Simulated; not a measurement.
# What other settings do to the phonons of CSeS (built on the sites of a database entry of CSO), part 2 of 3

Which inputs matter for the phonons of CSeS (built on the sites of a database entry of CSO), and which break the run?

DFT PBEsol, scalar-relativistic, plane waves, PAW.

So far. Step 2 (Zone-centre response): Before it was imposed, the acoustic sum rule was missed by 1.3e-4 eV/Å² and the charge sum rule by 7.5e-4 e. Small misses are needed for a sound result but don't prove that mesh and cutoff are converged. The lowest optical mode is real, 43.1 cm⁻¹.

The structure was built from a prototype and need not be the compound's stable phase.

## 3. The dispersion

Stability and thermal properties need the whole zone. Linear response on a 2×2×2 q mesh gives force constants as far as a supercell of that size would, and the tensors from the zone-centre run are typed in so that the long-range dipole term is interpolated apart.

input.yaml reads:

```yaml
crystal:
  lattice:
    - [3.3296575095, 1.922377031, 2.3003501208]
    - [-3.3296575095, 1.922377031, 2.3003501208]
    - [0.0, -3.8447589472, 2.3003460382]
  atoms:
    - { symbol: C, position: [0.7698437678, 0.7698437678, 0.7698437678] }
    - { symbol: S, position: [0.5445756631, 0.5445756631, 0.5445756631] }
    - { symbol: Se, position: [1.0157805691, 1.0157805691, 1.0157805691] }
kpoints:
  mp_grid: { grid: [6, 6, 6] }
hamiltonian:
  xc: pbesol
scf:
  occupations: { method: fixed }
output:
  eigenvalues: true
phonons:
  method: dfpt
  qmesh: [2, 2, 2]
  temperatures: { t_max: 1000, t_step: 50 }
  qpath:
    path:
      - [[0.0, 0.0, 0.0], [0.5, 0.0, 0.0], [0.5, -0.5, 0.5], [0.40531491, -0.59468509, 0.40531491]]
      - [[0.40531491, 0.40531491, 0.40531491], [0.0, 0.0, 0.0], [0.5, -0.5, 0.0]]
    npoints: 10
  non_analytic_term:
    high_frequency_dielectric_tensor: [[2.5847, 0.0, 0.0], [0.0, 2.5847, 0.0], [0.0, 0.0, 5.6427]]
    born_effective_charges:
      - { species: C, tensor: [[-0.4545, 0.0, 0.0], [0.0, -0.4545, 0.0], [0.0, 0.0, 4.2509]] }
      - { species: S, tensor: [[0.2188, 0.0, 0.0], [0.0, 0.2188, 0.0], [0.0, 0.0, -2.4537]] }
      - { species: Se, tensor: [[0.2357, 0.0, 0.0], [0.0, 0.2357, 0.0], [0.0, 0.0, -1.7972]] }
    source: "zone-centre run at this cell"
```

On the command line:

```bash
> dft run input.yaml --threads 4 --pin off --max-ram 7168MiB --backend cpu --events-out ev --progress --plain --runs-dir out
```

Numbers of over 12 decimals in the logs are rounded to 6 here.

The program printed:

```text
Warning: phonons: the dynamical matrix that this run interpolates holds no multipole term above the dipole-dipole one, and a site of this crystal is no centre of inversion, so its interpolated transverse optical and acoustic branches and sound speeds can stay off near Gamma, and the density of states and the thermodynamics with them. What a run solves at a wave vector of phonons.qpoints, Gamma apart, where the deck admits one, is free of this, and under fd what a larger phonons.supercell samples
[...]
Crystal: 3 atoms, lattice volume = 88.345 Å³
Basis set: ecut = 420 eV, 1723 PW (Γ), exchange–correlation on 60×60×60 points (8 copies of the dense FFT grid, shifted against one another)
Bands: 17, of which v1, the nominal top of the filled ones, is band 13 counted from 1 (12 counted from 0)
Symmetry: 6 space group operations
k-points: 32 of 216 (time reversal used)
[...]
SCF iter   1: F=—  HF=-6553.984163 eV  |F-HF|=—  |Δ(HF+E_count)|=         —  Δρ=4.12e-3  dr2=2.63e-2  ethr=1.77e-3  ⟨swp⟩=5.0  Hψ=2551  notcnv=0  defer=64
[...]
SCF iter  11: F=-6553.979057 eV  HF=-6553.979057 eV  |F-HF|=0.00e0  |Δ(HF+E_count)|=  4.91e-11  Δρ=3.88e-8  dr2=1.90e-12  ethr=1.00e-12  ⟨swp⟩=7.8  Hψ=3174  notcnv=0
SCF 1 converged in 11 iterations: F = -6553.979057 eV  dr2 = 1.90e-12
[...]
NSCF: frozen V_eff on 32 k-points
[...]
DFPT response loops at q = (0, 0, 0) (fractional): preconditioner auto → none (the input reference at scf.mixing.eps_inf says where Resta's filter doesn't serve); β = 0.50; Broyden in place of MSR1
[...]
SCF converged after 11 iterations
Free energy (F): -6553.979057 eV
[...]
Internal energy: -6553.979057 eV  (E = F + TS)
E sigma→0 (E₀):  -6553.979057 eV
Fermi energy:    1.321326 eV
[...]
--- Band table (eV; the first three rows and the last of 32) ---
  k-point 0: bands = [... 9 lower, -1.5392, -1.5392, 0.3450, 0.3450, 4.1786, 4.1786, 5.8255, 7.1170]
  k-point 1: bands = [... 9 lower, -1.7454, -1.5570, 0.4079, 0.4486, 4.1141, 4.2526, 6.3070, 7.3615]
  k-point 2: bands = [... 9 lower, -2.0320, -1.5886, 0.3948, 0.6688, 3.9566, 4.5905, 7.3294, 7.9227]
  k-point 31: bands = [... 9 lower, -2.4134, -2.4134, 0.2639, 0.2639, 5.0705, 5.0705, 7.1519, 8.7905]
--- Phonons (Γ-DFPT): 6 representative perturbations + reference (Σ response iterations 20) ---
  ASR residual: 6.269e-5 → 0.000e0 eV/Å²; symmetrization residual: 1.439e-6 eV/Å²
  ASR residual per site (eV/Å²): 6.27e-5 3.63e-5 2.85e-5
  Γ frequencies (cm⁻¹): 0.00 0.00 0.00 43.14 43.14 333.74 333.74 513.00 1408.52
--- Phonons (arbitrary-q DFPT): 4 irreducible q on the 2×2×2 mesh ---
  q = [0.0000, 0.0000, 0.0000] (star 1, of the zone-centre solve; hermiticity 3.80e-8, symmetrization 1.92e-9): -0.00 -0.00 -0.00 43.14 43.14 333.74 333.74 513.00 1408.52
  q = [0.0000, 0.0000, -0.5000] (star 3, 9 solved perturbations on 68 of 216 k-point pairs; hermiticity 3.43e-8, symmetrization 9.42e-13): 0.41 24.37 29.98 42.66 48.84 328.74 330.13 511.51 1445.88
[...]
sum rule: each row above includes the acoustic sum rule's correction from the zone centre's row sums; it moved no ω² by more than (1.19 cm⁻¹)²
  mesh force constants: q→R imaginary residual 0.00e0; ASR residual 6.269e-5 → 0.000e0 eV/Å²; symmetrization residual 5.684e-14 eV/Å²
  interpolated dispersion: 53 rows × 9 modes
  density of states and harmonic sums: on the 14×14×14 q-mesh, interpolated from the force constants of a 2×2×2 supercell (with the dipole–dipole term of supplied tensors)
  largest difference from the sums on the solved wave vectors: F 1.71e-1 eV, S 1.84e-4 and C_V 1.31e-5 eV/K
  zero-point energy: 0.170214 eV/cell   skipped modes (ω ≤ 0): 374, of them read as no rigid motion or as one in doubt: 371 (1.275e0 modes/cell left out, lowest -25.88 cm⁻¹)   left out of the sums: 1.42e-1 of the cell's modes: C_V's classical limit lies that fraction below 3 k_B per atom; for a crystal, a wire or a layer, F and S can be off by more, and a phonons.interpolated_qmesh denser along its periods is the remedy for the sampling
```

It took 73 s on 4 threads of Arm Neoverse V1, shared host; peak memory 0.66 GiB; 4.7 min of CPU time.

This step gave:

| Item | Value |
| --- | --- |
| sum-rule residual before enforcement | 6.27e-5 eV/Å² |
| lowest frequency on the path | -25.88 cm⁻¹ |
| highest frequency on the path or at a solved wavevector | 1468 cm⁻¹ |
| lowest mode on the q mesh (acoustic modes at Γ apart) | -25.88 cm⁻¹ |

Frequencies (cm⁻¹) solved at each irreducible wavevector; negative means imaginary. Frequencies by wavevector, by row:

| q in reciprocal lattice units | star | mode 1 | mode 2 | mode 3 | mode 4 | mode 5 | mode 6 | mode 7 | mode 8 | mode 9 |
| --- | --- | --- | --- | --- | --- | --- | --- | --- | --- | --- |
| 0 0 0 | 1 | 0 | 0 | 0 | 43.1 | 43.1 | 333.7 | 333.7 | 513 | 1408 |
| 0 0 -0.5 | 3 | 0.4 | 24.4 | 30 | 42.7 | 48.8 | 328.7 | 330.1 | 511.5 | 1446 |
| 0 -0.5 -0.5 | 3 | -25.9 | -2.4 | 27.4 | 38.7 | 51.5 | 335.3 | 338.8 | 512.2 | 1445 |
| -0.5 -0.5 -0.5 | 1 | 2.2 | 2.2 | 25 | 47.6 | 47.6 | 329.2 | 329.2 | 510.3 | 1428 |

Symmetry leaves 4 wavevectors to solve. The lowest mode among them, the acoustic zeros apart, lies at q = (0, -0.5, -0.5) and is imaginary, 25.9i cm⁻¹, so the energy falls along it.

## 4. Test: SCF threshold 1e-05 eV

The change under test: SCF threshold 1e-05 eV. Left out, the threshold of a response run is 1e-10 eV or tighter, since second derivatives need a tighter ground state than energies do; the typed value is looser. Against the base run the input also has its own field response in place of the typed tensors and a cap on SCF iterations.

input.yaml, the sections that differ from step 3:

```yaml
scf:
  occupations: { method: fixed }
  max_iter: 70
  convergence: { dr2_threshold: 1.0e-05 }
phonons:
  method: dfpt
  dielectric: true
  rigid_motions: translations
  qmesh: [2, 2, 2]
  temperatures: { t_max: 1000, t_step: 50 }
  qpath:
    path:
      - [[0.0, 0.0, 0.0], [0.5, 0.0, 0.0], [0.5, -0.5, 0.5], [0.40531491, -0.59468509, 0.40531491]]
      - [[0.40531491, 0.40531491, 0.40531491], [0.0, 0.0, 0.0], [0.5, -0.5, 0.0]]
    npoints: 10
# crystal, kpoints, hamiltonian, output: as in step 3
```

The program printed:

```text
[...]
Crystal: 3 atoms, lattice volume = 88.345 Å³
Basis set: ecut = 420 eV, 1723 PW (Γ), exchange–correlation on 60×60×60 points (8 copies of the dense FFT grid, shifted against one another)
Bands: 17, of which v1, the nominal top of the filled ones, is band 13 counted from 1 (12 counted from 0)
Symmetry: 6 space group operations
k-points: 68 of 216 (irreducible under 2 space group operations, time reversal used)
[...]
SCF iter   1: F=—  HF=-6553.984164 eV  |F-HF|=—  |Δ(HF+E_count)|=         —  Δρ=4.12e-3  dr2=2.63e-2  ethr=1.77e-3  ⟨swp⟩=5.0  Hψ=5422  notcnv=0  defer=136
[...]
SCF iter   6: F=-6553.979055 eV  HF=-6553.979057 eV  |F-HF|=1.23e-6  |Δ(HF+E_count)|=   1.02e-5  Δρ=2.84e-5  dr2=1.45e-6  ethr=2.03e-8  ⟨swp⟩=12.3  Hψ=10512  notcnv=0
SCF 1 converged in 6 iterations: F = -6553.979055 eV  dr2 = 1.45e-6
[...]
Bands: 14, of which v1, the nominal top of the filled ones, is band 13 counted from 1 (12 counted from 0)
k-points: 28 of 216 (time reversal used)
[...]
Eigensolver: Dense (28 Hₖ)
SCF iter   1: F=—  HF=-6553.977878 eV  |F-HF|=—  |Δ(HF+E_count)|=         —  Δρ=1.25e-4  dr2=4.89e-6  ethr=1.00e-1
[...]
SCF iter   4: F=-6553.977881 eV  HF=-6553.977881 eV  |F-HF|=2.82e-9  |Δ(HF+E_count)|=   3.36e-7  Δρ=4.19e-6  dr2=2.17e-8  ethr=8.82e-10
SCF 1 converged in 4 iterations: F = -6553.977881 eV  dr2 = 2.17e-8
[...]
SCF converged after 6 iterations
Free energy (F): -6553.979055 eV
[...]
Internal energy: -6553.979055 eV  (E = F + TS)
E sigma→0 (E₀):  -6553.979055 eV
Fermi energy:    1.321511 eV
[...]
--- Band table (eV; the first three rows and the last of 68) ---
  k-point 0: bands = [... 9 lower, -1.5393, -1.5393, 0.3452, 0.3452, 4.1788, 4.1788, 5.8260, 7.1170]
  k-point 1: bands = [... 9 lower, -1.7455, -1.5571, 0.4081, 0.4488, 4.1142, 4.2527, 6.3075, 7.3616]
  k-point 2: bands = [... 9 lower, -2.0321, -1.5887, 0.3951, 0.6690, 3.9567, 4.5906, 7.3297, 7.9230]
  k-point 67: bands = [... 9 lower, -2.4135, -2.4135, 0.2642, 0.2642, 5.0705, 5.0705, 7.1523, 8.7905]
[...]
ASR residual: 2.607e-2 → 0.000e0 eV/Å²; symmetrization residual: 1.517e-6 eV/Å²
  ASR residual per site (eV/Å²): 7.80e-3 2.49e-2 2.61e-2
  Γ frequencies (cm⁻¹): 0.00 0.00 0.00 43.14 43.14 333.74 333.74 512.99 1408.51
  ε∞ (high-frequency dielectric tensor):
        2.584747     0.000000    -0.000000
        0.000000     2.584747    -0.000002
       -0.000000    -0.000002     5.643992
  ε⁰ (static dielectric tensor: ions relaxed, cell fixed):
        2.684239    -0.000000    -0.000000
       -0.000000     2.684239    -0.000002
       -0.000000    -0.000002     6.132587
  ε⁰ − ε∞ (ionic part):
        0.099493    -0.000000     0.000000
       -0.000000     0.099493    -0.000000
        0.000000    -0.000000     0.488595
[...]
Born effective charges Z* (e; rows j = field, columns β = displacement):
    site 0:
        -0.45435    0.00000   -0.00000
         0.00000   -0.45435   -0.00000
        -0.00000   -0.00000    4.25205
    site 1:
         0.21872   -0.00000   -0.00000
        -0.00000    0.21872    0.00000
         0.00000    0.00000   -2.45436
    site 2:
         0.23563   -0.00000    0.00000
        -0.00000    0.23563    0.00000
         0.00000    0.00000   -1.79769
  Z* charge neutrality: 4.707e-4 e pre-enforcement
  solved inside a basis spanned on kpoints, on 6×6×6 k-points, its susceptibility summed on 10×10×10: ε∞ is read to err by 1.5e-2, Z* by 2.7e-2 e (field_mesh: kpoints solves on kpoints); Z* is corrected for what the basis lacks
  optical modes at Γ without the LO–TO term, one row a degenerate level:
      ω (cm⁻¹)  modes    IR ((D/Å)²/amu)
         43.14      2             0.0004
        333.74      2             0.8939
        512.99      1             0.0219
       1408.51      1            39.9850
  optical modes at Γ + LO–TO along q̂ = [1.0000, 0.0000, 0.0000]:
      ω (cm⁻¹)  modes    IR ((D/Å)²/amu)
         43.14      1             0.0002
         43.16      1             0.0002
        333.74      1             0.4470
        339.94      1             0.4470
        512.99      1             0.0219
       1408.51      1            39.9850
  optical modes at Γ + LO–TO along q̂ = [0.0000, 1.0000, 0.0000]:
      ω (cm⁻¹)  modes    IR ((D/Å)²/amu)
         43.14      1             0.0002
         43.16      1             0.0002
        333.74      1             0.4470
        339.94      1             0.4470
        512.99      1             0.0219
       1408.51      1            39.9850
  optical modes at Γ + LO–TO along q̂ = [0.0000, 0.0000, 1.0000]:
      ω (cm⁻¹)  modes    IR ((D/Å)²/amu)
         43.14      2             0.0004
        333.74      2             0.8939
        513.08      1             0.0182
       1467.97      1            39.9888
--- Phonons (arbitrary-q DFPT): 4 irreducible q on the 2×2×2 mesh ---
[...]
interpolated dispersion: 53 rows × 9 modes
[...]
```

Elapsed: 1.7 min, on 4 threads; peak memory 0.75 GiB; 6.3 min of CPU time.

This step gave:

```yaml
sum_rule_residual_before_enforcement: 0.02607 eV/Å²
miss_of_the_charge_sum_rule: 4.71e-4 e
estimated_error_of_the_dielectric_tensor: 0.01486
estimated_error_of_the_born_charges: 0.02665 e
lowest_frequency_on_the_path: -25.89 cm⁻¹
mean_static_dielectric_constant: 3.834
lowest_mode_on_the_q_mesh_acoustic_modes_at_gamma_apart: -25.89 cm⁻¹
```

Frequencies (cm⁻¹) solved at each irreducible wavevector; negative means imaginary. Frequencies by wavevector, by row:

| q in reciprocal lattice units | star | mode 1 | mode 2 | mode 3 | mode 4 | mode 5 | mode 6 | mode 7 | mode 8 | mode 9 |
| --- | --- | --- | --- | --- | --- | --- | --- | --- | --- | --- |
| 0 0 0 | 1 | 0 | 0 | 0 | 43.1 | 43.1 | 333.7 | 333.7 | 513 | 1408 |
| 0 0 -0.5 | 3 | -0.6 | 24.4 | 29.9 | 42.6 | 48.8 | 328.7 | 330.1 | 511.5 | 1446 |
| 0 -0.5 -0.5 | 3 | -25.9 | -2.4 | 27.4 | 38.7 | 51.5 | 335.3 | 338.8 | 512.2 | 1445 |
| -0.5 -0.5 -0.5 | 1 | 2.1 | 2.1 | 24.9 | 47.6 | 47.6 | 329.2 | 329.2 | 510.3 | 1428 |

Without the LO-TO term. Patterns of degenerate modes are one choice out of their space. Modes at Γ, with each element's share of the kinetic energy:

| mode | frequency (cm⁻¹) | symmetry | C % | S % | Se % |
| --- | --- | --- | --- | --- | --- |
| 1 | 0.0 | acoustic | 10 | 26 | 64 |
| 2 | 0.0 | acoustic | 10 | 26 | 64 |
| 3 | 0.0 | acoustic | 10 | 26 | 64 |
| 4 | 43.1 | E | 2 | 65 | 33 |
| 5 | 43.1 | E | 2 | 65 | 33 |
| 6 | 333.7 | E | 88 | 9 | 3 |
| 7 | 333.7 | E | 88 | 9 | 3 |
| 8 | 513.0 | A1 | 4 | 62 | 34 |
| 9 | 1408.5 | A1 | 86 | 12 | 2 |

With SCF threshold 1e-05 eV the modes on the same q mesh, paired by rank, move by up to 1.0 cm⁻¹.

(Continued in part 3 of 3.)

[Logs are printed without paths, hosts, clocks, repeated set-up lines and the standing remarks that a program may print on its own settings, such as how far it seeks lower states.]

[Hosts, paths, dates, database ids (printed as entryN), source tags and the programs' standing remarks are cut or masked in the printed files.]
